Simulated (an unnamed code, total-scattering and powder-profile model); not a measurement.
## Reading a pair distribution function

The sample is crystalline Ca2MgSn2. Simulated PDF in the usual small-box form: Gaussian pair peaks weighted by bi bj/⟨b⟩² (atomic numbers for X-rays), the baseline −4πρ₀r, resolution damping and a Fourier cut at Qmax. Settings: X-ray weights (bi = Z), Uiso Sn 0.0074, Ca 0.0103, Mg 0.0131 Å², Qmax 24 Å⁻¹, Qdamp 0.045 Å⁻¹, Qbroad 0.01 Å⁻¹, δ₂ 2.5 Å², r up to 20.0 Å.

r in Å, G in Å⁻²: 1.00 -0.5, 1.20 -0.5, 1.40 -0.6, 1.60 -0.7, 1.80 -0.8, 2.00 -0.9, 2.20 -1.0, 2.40 -1.1, 2.60 -1.1, 2.80 -0.1, 3.00 1.0, 3.20 2.0, 3.40 3.1, 3.60 0.2, 3.80 -1.0, 4.00 -1.3, 4.20 -1.5, 4.40 -1.6, 4.60 -0.2, 4.80 -1.0, 5.00 -1.1, 5.20 1.2, 5.40 0.5, 5.60 1.3, 5.80 2.2, 6.00 2.1, 6.20 2.1, 6.40 -1.4, 6.60 -0.9, 6.80 -0.9, 7.00 -1.6, 7.20 -0.2, 7.40 -0.9, 7.60 -2.4, 7.80 -1.5, 8.00 2.1, 8.20 1.4, 8.40 0.9, 8.60 0.6, 8.80 -0.1, 9.00 0.4, 9.20 0.4, 9.40 -0.3, 9.60 -1.7, 9.80 0.8, 10.00 -0.5, 10.20 -1.7, 10.40 0.7, 10.60 0.0, 10.80 1.4, 11.00 1.5, 11.20 0.6, 11.40 1.6, 11.60 -0.6, 11.80 -2.0, 12.00 -2.8, 12.20 -0.8, 12.40 0.3, 12.60 -0.6, 12.80 1.7, 13.00 1.7, 13.20 -0.4, 13.40 -2.0, 13.60 -0.5, 13.80 1.7, 14.00 1.4, 14.20 1.2, 14.40 -0.4, 14.60 0.7, 14.80 -0.3, 15.00 -2.6, 15.20 -2.0, 15.40 0.3, 15.60 -0.4, 15.80 1.3, 16.00 2.3, 16.20 -0.4, 16.40 -1.1, 16.60 0.3, 16.80 0.5, 17.00 1.9, 17.20 1.4, 17.40 -2.7, 17.60 -2.8, 17.80 -1.3, 18.00 -0.3, 18.20 0.3, 18.40 3.1, 18.60 1.6, 18.80 -0.2, 19.00 0.3, 19.20 -0.7, 19.40 0.8, 19.60 0.7, 19.80 -1.4, 20.00 -1.7

**Question.** Assign the peaks at low r and give the coordination.

| maximum (Å) | G (Å⁻²) | heaviest pairs near it |
| --- | --- | --- |
| 2.95 | 1.2 | Sn–Sn 2.964 Å, 1 per Sn on average; Sn–Mg 2.913 Å, 2 per Sn on average |
| 3.32 | 4.0 | Sn–Ca 3.307 to 3.319 Å, 6 per Sn on average |

Weights bi bj/⟨b⟩² an atom pair: Sn–Sn 2.71, Sn–Ca 1.08, Sn–Mg 0.65, Ca–Ca 0.43, Ca–Mg 0.26, Mg–Mg 0.16.

Below the shortest distance G follows −4πρ₀r with ρ₀ = 0.0357 Å⁻³, a slope of -0.448 Å⁻³. The cut at Qmax adds ripples of period 2π/Qmax = 0.26 Å.

The structure:

Space group Immm (no. 71), a = 4.6268 Å, b = 6.5052 Å, c = 9.3107 Å.

| site | atom | x | y | z |
| --- | --- | --- | --- | --- |
| 4h | Sn | 1/2 | 0.2722 | 0 |
| 4j | Ca | 0 | 1/2 | 0.8000 |
| 2a | Mg | 0 | 0 | 0 |

The structure is made up (other elements in a known structure type) and was relaxed with DFT (PBEsol) in that symmetry; it need not be stable.

Run time: 15 s on 4 threads of AMD EPYC 7B13 (Zen 3), shared host (unnamed code, cell relaxation, PBEsol, Ca2MgSn2, 5 atoms, k-mesh 7×7×7, cutoff 420 eV).

[A formula made up here can match a known compound.]
